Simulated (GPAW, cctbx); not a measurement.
# Bonding in CaNbSnRuS6 as X-rays see it

Aim: compute the bonding part of the density of CaNbSnRuS6, find which reflections carry it, and see how it biases an ordinary refinement.

The cell comes from substitution in a known structure type and wasn't matched to any measured phase. All numbers below are calculated.

## 1. Find the equilibrium geometry

The density hangs on the geometry, so cell and atoms are relaxed first, with the symmetry held. The cutoff is set higher than for the density because stress converges slowly with plane waves.

Settings: GPAW 26.7.0, PBE, 570 eV, 3×3×3 k-points, Fermi–Dirac width 0.05 eV, BFGS to 0.03 eV/Å.

```text
cell
1.0
     0.000000000    4.798500000    4.798500000
     4.798500000    0.000000000    4.798500000
     4.798500000    4.798500000    0.000000000
Sn Ru Nb Ca S
1 1 1 1 6
Direct
0.750000000 0.750000000 0.750000000
0.500000000 0.500000000 0.500000000
0.000000000 0.000000000 0.000000000
0.250000000 0.250000000 0.250000000
0.254900000 0.254900000 0.745100000
0.745100000 0.745100000 0.254900000
0.254900000 0.745100000 0.254900000
0.745100000 0.254900000 0.745100000
0.254900000 0.745100000 0.745100000
0.745100000 0.254900000 0.254900000
```

```console
$ OMP_NUM_THREADS=1 mpirun -n 4 gpaw python run.py > gpaw.log
```

```text
BFGS:    0      -55.786567        0.422254
BFGS:    1      -55.799343        0.400928
BFGS:    2      -55.830463        0.274678
BFGS:    3      -55.837911        0.247345
BFGS:    4      -55.866932        0.126523
BFGS:    5      -55.868664        0.029790
cell  6.7026 6.7026 6.7026  60.00 60.00 60.00
volume 212.924 A^3, largest force 0.030 eV/A, largest stress 0.05 GPa
```

After 5 steps the volume has changed by -3.6 % and the energy by -0.082 eV; the largest stress left is 0.05 GPa. It took 72 s on 4 cores of Intel(R) Xeon(R) Platinum 8488C (Sapphire Rapids) (shared host), peak memory 1.5 GiB.

Relaxed structure: F-43m (no. 216), a = 9.4790 Å, b = 9.4790 Å, c = 9.4790 Å, α = 90.00°, β = 90.00°, γ = 90.00°.

```
atom  mult.    x       y    z
 Sn1      4  1/4     3/4  3/4
 Ru1      4  1/2       0    0
 Nb1      4    0       0    0
 Ca1      4  1/4     1/4  3/4
  S1     24  1/2  0.2462    0
```

## 2. The all-electron density

X-rays see the whole electron density, so the PAW density is rebuilt with its core regions. Subtracting spherical free atoms from the same code cancels the cores and leaves the deformation density Δρ, the part due to bonding.

Settings: PBE, 450 eV, 4×4×4 k-points, Fermi–Dirac width 0.05 eV; primitive cell of 10 atoms.

```console
$ OMP_NUM_THREADS=1 mpirun -n 4 gpaw python run.py > gpaw.log
```

```text
|iter:   1|       0s |  -60.962429 | +0.18 |       |
|iter:   2|       1s |  -59.515196 | -1.14 | -1.00 |
|iter:   3|       2s |  -55.917025 | -0.66 | -1.07 |
...
|iter:  11|      11s |  -55.769765c| -6.49 | -4.07c|
|iter:  12|      12s |  -55.769763c| -7.33 | -4.80c|
|iter:  13|      12s |  -55.769764c| -7.75c| -5.45c|
```

```text
grid (70, 70, 70)  electrons 251.000  moved by bonding 2.309 e
deformation density beyond 0.5 A of the nuclei: max 0.358, min -0.876 e/A^3
atom        x       y       z   Voronoi charge  moment
Sn1    0.2500  0.2500  0.2500      0.514       0.00
Ru2    0.5000  0.5000  0.5000      0.204       0.00
Nb3    0.0000  0.0000  0.0000      0.578       0.00
Ca4    0.7500  0.7500  0.7500      0.371       0.00
S 5    0.7462  0.2538  0.7462     -0.278       0.00
S 6    0.2538  0.7462  0.2538     -0.278       0.00
S 7    0.2538  0.2538  0.7462     -0.278       0.00
S 8    0.7462  0.7462  0.2538     -0.278       0.00
S 9    0.2538  0.7462  0.7462     -0.278       0.00
S 10   0.7462  0.2538  0.2538     -0.278       0.00
mean inner potential of superposed free atoms 16.044 V
total magnetic moment 0.000 muB
```

Deformation density in a plane through the shortest contact of the Ru atom at the origin, in 0.01 e/Å³ (clipped at ±99); x from -1.6 to 3.9 Å, y from 2.4 down to -2.4 Å:

```text
  0   1   2  -1   .   .   1   2   1  -1  -1  -1  -1   0   1   2
  0   0   1  -2   .   .   0   1   0  -1  -1  -1  -1   0   2   4
  0   0   2   5   7   7   4   1   0  -1   0   0   0   0   2   5
  0   0   2   4   6   5   3   1   0   0   1   1   2   1   1   2
  2   2   0  -4 -29 -20  -2   1   2   2   1   2   4   4   1  -6
  6   6  -6  -1   .  -9  -7  -2   7   3  -3   .   4   9   4 -10
  8   7 -24 -81   .   . -69 -10  10   4   .   .   0  11   6  -7
  6   6  -6   1   . -10  -7  -2   7   3  -3   .   4   9   4 -10
  2   2   0  -4 -30 -19  -2   1   2   2   1   3   4   4   1  -6
  0   0   2   4   6   6   4   1   0   0   1   1   2   1   1   2
 -1   0   2   5   7   7   4   1   0  -1   0   0   0   0   2   5
  0   0   1  -2   .   .  -1   1   0  -1  -1  -1  -1   0   2   4
  0   1   2  -1   .   .   1   2   1  -1  -1  -1  -1   0   1   2
```

Atoms in or within 0.15 Å of the plane: Ru (0.0, 0.0), S (2.3, 0.0), S (0.0, -2.3), S (0.0, 2.3) Å. Dots mark points within about 0.45 Å of a nucleus; large values next to them are atomic features.

S gains most (-0.28 e) and Nb loses most (+0.58 e); S is the most electronegative element, but the order of the others doesn't follow electronegativity. Such charges fall far short of formal ones, since overlapping free atoms already put density on their neighbours. Along the shortest contact from the Ru atom at the map's origin, Ru–S at 2.33 Å, Δρ is +0.04 e/Å³ at the midpoint and highest, +0.10, 1.39 Å from Ru (points within 0.5 Å of a nucleus left out): little piles up between the atoms. At the midpoints of other shortest contacts it is +0.07 (Nb–S, 2.40 Å), +0.01 (S–S, 3.30 Å) and -0.01 (Ca–S, 3.35 Å) e/Å³. Point values carry grid noise of about 0.01 e/Å³. The run needed 13 iterations, 24 s.

## 3. From the density to structure factors

The Fourier components of Δρ, added to those of the free atoms, give the static X-ray structure factors; the Mott–Bethe relation turns them into the Fourier components V of the potential that fast electrons feel.

```text
static structure factors of the conventional cell: F in electrons, V (Mott-Bethe) in volts
   h  k  l      d  |F| table  |F| free   |F| DFT   change   |V| free  |V| DFT  change %
   1  1  1  5.4727   118.743   118.563   118.096   -0.466     0.532    0.615     15.6
   0  2  0  4.7395   170.684   170.238   171.688    1.451     2.165    1.989     -8.1
   0  2  2  3.3513   427.542   427.359   424.178   -3.181     3.924    4.117      4.9
   1  3  1  2.8580   107.588   107.579   107.447   -0.132     0.564    0.576      2.1
   2  2  2  2.7364   225.291   226.041   230.225    4.184     3.930    3.761     -4.3
   0  4  0  2.3698   738.925   739.104   738.645   -0.459     7.988    8.002      0.2
   1  3  3  2.1746   100.355   100.308   100.164   -0.144     0.509    0.516      1.3
   0  4  2  2.1196   129.927   129.874   128.260   -1.614     1.395    1.434      2.8
   2  4  2  1.9349   366.497   366.106   365.604   -0.502     2.531    2.541      0.4
   3  3  3  1.8242    95.486    95.390    95.136   -0.254     0.469    0.475      1.2
   1  5  1  1.8242    97.677    97.591    97.326   -0.264     0.490    0.499      1.8
   0  4  4  1.6757   634.266   634.539   633.338   -1.201     5.566    5.584      0.3
   1  5  3  1.6022    91.987    91.854    92.026    0.172     0.416    0.415     -0.4
   2  4  4  1.5798   113.357   113.595   112.393   -1.202     0.986    1.002      1.6
```

The largest X-ray change is +4.18 e on 222, 1.9 % of |F|. For electrons V goes as (Z − F)/g², so a change of F counts against Z − F, which is small at low angle and wherever the atoms' terms cancel: |V| of 111 moves by +15.6 % (0.53 to 0.61 V) against -0.4 % in |F|. The tabulated Hartree–Fock atoms differ from the free DFT atoms by up to 0.75 e, so the choice of reference atom matters too.

## 4. Which functional?

The same geometry is run with other functionals, to see whether the bonding signal is larger than the spread between approximations. Free atoms are LDA for LDA and PBE otherwise. Any other changed setting is in the row's label.

```csv
run,ΔF 222 (e),ΔF 022 (e),ΔF 042 (e),q(S) (e),moved (e),time
PBE,+4.184,-3.181,-1.614,-0.278,2.309,24 s
LDA,+3.811,-2.993,-1.626,-0.261,2.180,22 s
RPBE,+4.316,-3.241,-1.640,-0.288,2.452,24 s
```

At the base's settings ΔF(222) spans +3.811 to +4.316 e, a spread of 12 % of the PBE value; over the three listed reflections the spread is at most 12 %, so sign and size hold across the functionals. Times are from shared hosts.

## 5. Refining ordinary atoms against data with bonding

Routine crystallography fits spherical atoms. To see the bias, intensities are simulated from tabulated atoms plus the DFT change ΔF, so that bonding alone can misfit (13850 reflections of the full sphere, merged to the counts below, to 0.4 Å, 1 % proportional noise plus counting noise, assumed isotropic U as listed, Δρ smeared by the mean U) and refined with cctbx over different ranges.

| range | data | R1 | GooF | U Sn1 (true 0.0077) | U Ru1 (true 0.0081) | U Nb1 (true 0.0083) | U Ca1 (true 0.0107) | largest shift (Å) | Δρ max, min (e/Å³) |
| --- | --- | --- | --- | --- | --- | --- | --- | --- | --- |
| all data | 744 | 0.0050 | 1.03 | 0.0077 | 0.0081 | 0.0083 | 0.0107 | 0.0004 | 0.22, -0.39 |
| low resolution, d > 0.84 | 100 | 0.0036 | 1.50 | 0.0076 | 0.0077 | 0.0084 | 0.0107 | 0.0015 | 0.08, -0.14 |
| high order, d < 0.75 | 608 | 0.0060 | 0.93 | 0.0077 | 0.0081 | 0.0083 | 0.0107 | 0.0007 | 0.23, -0.23 |
| occupancies free, d > 0.7 | 167 | 0.0035 | 1.30 | 0.0077 | 0.0081 | 0.0081 | 0.0108 | 0.0003 | 0.07, -0.21 |

With all data GooF is 1.03, diluted by the many high-angle data; the misfit shows at low resolution; the top residual peak lies 1.18 Å from Ca and 2.50 Å from S. No U is off by more than 3 s.u. at low resolution. With Sn1 held at 1 and the scale free, the other occupancies refine to Ru1 0.998(0.007), Nb1 0.996(0.006), Ca1 0.999(0.004) and S1 1.000(0.002), within three s.u. of full.

## 6. Answer

Bonding moves 2.31 e in the primitive cell of CaNbSnRuS6 and changes the structure factors of the conventional cell in the table above by at most 4.18 e (222, 1.9 %). The shortest bond, Ru–S, has Δρ = +0.04 e/Å³ at its midpoint. At the base's settings ΔF(222) spans +3.811 to +4.316 e, a spread of 12 % of the PBE value; over the three listed reflections the spread is at most 12 %, so sign and size hold across the functionals. With all data GooF is 1.03, diluted by the many high-angle data. Limits: static density, frozen cores, no spin–orbit coupling.

[Outputs are excerpts: Python notices, other lines and further rows are left out; steps that failed or that the build refused (PBEsol, TPSS) are not shown.]

[Logs are printed without paths, hosts, clocks, repeated set-up lines and the standing remarks that a program may print on its own settings, such as how far it seeks lower states.]
